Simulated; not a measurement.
# Band gap of ZrSe2/ZrSe2 (1T multilayer) from density functionals to GW, part 2 of 2

Aim: the gap of ZrSe2/ZrSe2 (1T multilayer) at several levels of theory on one structure, with the time that each takes.

Density functionals, hybrids and G0W0, plane waves, PAW. Known limits of the many-body steps: finite bands, screening cutoff and k mesh; no spin-orbit coupling in G0W0; screening cutoff under 40 eV in some runs.

So far. Step 4 (HSE06 on the 6×6×1 mesh): Over mesh and listed points the gap is 0.883 eV, from k = Γ to k = (0.500, 0.000, 0.000). The least direct gap found is 1.774 eV, at k = Γ. HSE06 against LDA: 0.883 − 0.169 = +0.714 eV. The runs also differ in occupations, so how much of this comes from the functional alone is not known. The program's warnings for this run: xc potential rough in thin density.

In doubt: masses and optical values from hybrid runs of this build are listed as unsure (step 6), which bears on the screening that GW takes from such a start.

## Step 6: G0W0@HSE06, 6×6×1 mesh, 273 empty bands, screening to 39 eV

This step: G0W0 on HSE06, plane waves, PAW.

input.yaml

```yaml
crystal:
  lattice:
    - [3.7124920231, 0.0, 0.0]
    - [-1.8562460115, 3.2151124033, 0.0]
    - [0.0, 0.0, 41.4]
  atoms:
    - { symbol: Zr, position: [0.0, 0.0, 0.4281324749] }
    - { symbol: Se, position: [0.3333333333, 0.6666666667, 0.4661134961] }
    - { symbol: Se, position: [0.6666666667, 0.3333333333, 0.3903370596] }
    - { symbol: Zr, position: [0.0, 0.0, 0.5718675251] }
    - { symbol: Se, position: [0.3333333333, 0.6666666667, 0.6096629404] }
    - { symbol: Se, position: [0.6666666667, 0.3333333333, 0.5338865039] }
  periodic: [true, true, false]
kpoints:
  mp_grid: { grid: [6, 6, 1] }
hamiltonian:
  xc: hse06
scf:
  occupations: { method: fixed }
gw:
  n_empty_bands: 273
  ecut_chi: 39
  qp_bands: [v2, c2]
  qp_kpoints: band_edges
  screening: { model: contour_deformation }
```

Run with:

```bash
$ dft run input.yaml --threads 4 --pin off --max-ram 17510MiB --backend cpu --events-out ev --progress --plain --runs-dir out
```

Numbers of over 12 decimals in the logs are rounded to 6 here.

Output:

```text
[...]
Crystal: 6 atoms, lattice volume = 494.154 Å³
Basis set: ecut = 420 eV, 9715 PW (Γ)
Bands: 53, of which v1, the nominal top of the filled ones, is band 44 counted from 1 (43 counted from 0)
Symmetry: 12 space group operations
[...]
k-points: 7 of 36
[...]
SCF iter   1: F=—  HF=-30251.897922 eV  |F-HF|=—  |Δ(HF+E_count)|=         —  Δρ=1.09e-3  dr2=3.93e-2  ethr=1.77e-3  ⟨swp⟩=7.7  Hψ=1582  notcnv=0
[...]
1    45     -4.2537    -9.9616    -4.0520   -14.5811  0.7502    -3.6760    -3.6863  root
     1    46     -4.2464   -10.0451    -4.0138   -14.6378  0.7513    -3.6569    -3.6675  root
[...]
3    43     -7.3918   -17.2253     2.0723   -15.3916  0.7500    -7.1549    -7.1532  root
     3    44     -7.1508   -17.6457     2.0718   -15.8275  0.7573    -6.8987    -6.8972  root
     3    45     -5.0742    -9.7338    -3.6043   -13.8682  0.7591    -4.5363    -4.5441  root
     3    46     -4.9472    -9.9861    -3.5695   -14.1137  0.7584    -4.3801    -4.3891  root
[key lines of the parts left out:]
Free energy (F): -30263.167430 eV
Fermi energy:    -5.956846 eV
```

Elapsed: 12 min, on 4 threads of Arm Neoverse V1, shared host; peak memory 9.9 GiB; 44 min of CPU time.

This step gave:

```
bands summed                                    : 317
plane waves in the screening matrix             : 241
G0W0 gap over the corrected points              : 1.101 eV
k of the valence top                            : 0, 0, 0
k of the conduction bottom                      : 0, -0.5, 0
starting gap on the mesh                        : 0.8827 eV
Z at the valence top                            : 0.7677
Z at the conduction bottom                      : 0.7591
least direct G0W0 gap over the corrected points : 2.070 eV
```

Over 4 of 7 irreducible mesh points the G0W0 gap is 1.101 eV, from k = Γ to k = (0.000, -0.500, 0.000). The HSE06 gap of this run on the mesh is 0.883 eV. The two states that bound the G0W0 gap lie that far apart at the start, so the correction of the gap is 1.101 − 0.883 = +0.218 eV. G0W0@HSE06 against G0W0@LDA with 632 bands: 1.101 − 0.773 = +0.328 eV. The runs also differ in empty bands (588 and 273) and screening cutoff (eV) (65.0 and 39), so how much of this comes from the start alone is not known.

## Step 7: Gap and time by level

Each gap is the least one over the points named; times are wall times on shared hosts, not benchmarks. A G0W0 time includes the run's own self-consistent start. Runs with listed points see these and the mesh alone, so an edge that moves elsewhere is missed. Rows marked * are further runs, not shown as steps, whose inputs differ from the G0W0 step on the same start in the columns given; solver thresholds can differ too. Symmetry makes (0.500, 0.000, 0.000) and (0.000, -0.500, 0.000) one point.

```tsv
level	mesh	files, cutoff	bands summed, screening	points	gap (eV)	valence top	conduction bottom	least direct gap (eV)	time
LDA	6×6×1	soft_2 PAW, 420 eV	-	mesh and path	0.169	Γ	(0.500, 0.000, 0.000)	0.954	7.8 s
LDA+SOC	6×6×1	soft_2 PAW, 420 eV	-	mesh and listed points	0.016	Γ	(0.500, 0.000, 0.000)	0.798	42 s
HSE06	6×6×1	soft_2 PAW, 420 eV	-	mesh and listed points	0.883	Γ	(0.500, 0.000, 0.000)	1.774	2.8 min
G0W0@LDA*	6×6×1	soft_2 PAW, 420 eV	286, 36 eV	4 of 7 irreducible mesh points	0.682	Γ	(0.000, -0.500, 0.000)	1.613	1.8 min
G0W0@LDA	6×6×1	soft_2 PAW, 420 eV	632, 65 eV	4 of 7 irreducible mesh points	0.773	Γ	(0.000, -0.500, 0.000)	1.695	7.9 min
G0W0@HSE06	6×6×1	soft_2 PAW, 420 eV	317, 39 eV	4 of 7 irreducible mesh points	1.101	Γ	(0.000, -0.500, 0.000)	2.070	12 min
```

## Step 8: What came out

| Property | Result |
| --- | --- |
| LDA, over mesh and path | 0.169 eV |
| LDA+SOC, over mesh and listed points | 0.016 eV |
| HSE06, over mesh and listed points | 0.883 eV |
| G0W0@LDA (632 bands, 6×6×1), over 4 of 7 irreducible mesh points | 0.773 eV |
| G0W0@HSE06, over 4 of 7 irreducible mesh points | 1.101 eV |
| known limits | finite bands, screening cutoff and k mesh; no spin-orbit coupling in G0W0; screening cutoff under 40 eV in some runs |

What this shows: The rows run from 0.016 eV (LDA+SOC) to 1.101 eV (G0W0@HSE06). They differ in bands and screening cutoff of G0W0 and the points over which the gap was sought as well as in level, so only pairs that share these are like for like. LDA+SOC against LDA: 0.016 − 0.169 = −0.153 eV, with the same mesh, set of files (read in its fully relativistic form for the spin-orbit run) and cutoff, and both edges at the same k points. The spin-orbit run sees mesh and listed points alone, so its gap is an upper bound: the coupling can move an edge off these points, and the change over the zone, its sign included where it is small, is not known. The order of the bands was not checked, so with a gap cut this far they may have crossed. G0W0@LDA (632 bands, 6×6×1) moves the gap of its own start on the mesh by 0.773 − 0.168 = +0.605 eV, between the same two levels. Both edges that LDA shows over mesh and path lie at k points where levels were corrected. Levels at other points were not corrected, so a lower G0W0 gap elsewhere in the zone is not ruled out. G0W0@HSE06 moves the gap of its own start on the mesh by 1.101 − 0.883 = +0.218 eV, between the same two levels. Both edges that HSE06 shows over mesh and listed points lie at k points where levels were corrected. Levels at other points were not corrected, so a lower G0W0 gap elsewhere in the zone is not ruled out. What spin-orbit coupling does to the G0W0 levels was not computed, so no sum with the G0W0 gap is formed. For G0W0@LDA: from 286 bands and 36 eV to 632 bands and 65 eV the gap moves by 0.773 − 0.682 = +0.091 eV; bands and screening cutoff rise together, so their parts are not told apart. Two runs can't test a law of convergence, so the limit is not known. The other G0W0 rows are shown at one basis each (317 bands), so their distance from the limit is not known here. The G0W0 runs are scalar-relativistic. No pair of G0W0 runs that differ in the mesh alone is shown (6×6×1 is a supercell whose nearest images lie 22 Å apart), so the error from the mesh is not known here. G0W0 is shown with one set of atomic data (soft_2 PAW), so the error from the files is not known here. A screening cutoff under 40 eV is crude: G0W0@HSE06 with 317 bands at 39 eV and G0W0@LDA with 286 bands at 36 eV.

[Paths, hosts, dates, memory and timing lines, banners, echoed tables and standing remarks are left out of the program output.]

[Logs are printed without paths, hosts, clocks, repeated set-up lines and the standing remarks that a program may print on its own settings, such as how far it seeks lower states.]

[Runs of the session that timed out or met a known fault of the program may be left out.]

[Cells called generated may have been cut or substituted from an entry of the Crystallography Open Database or the Materials Project.]

[Hosts, paths, dates, database ids (printed as entryN), source tags and the programs' standing remarks are cut or masked in the printed files.]
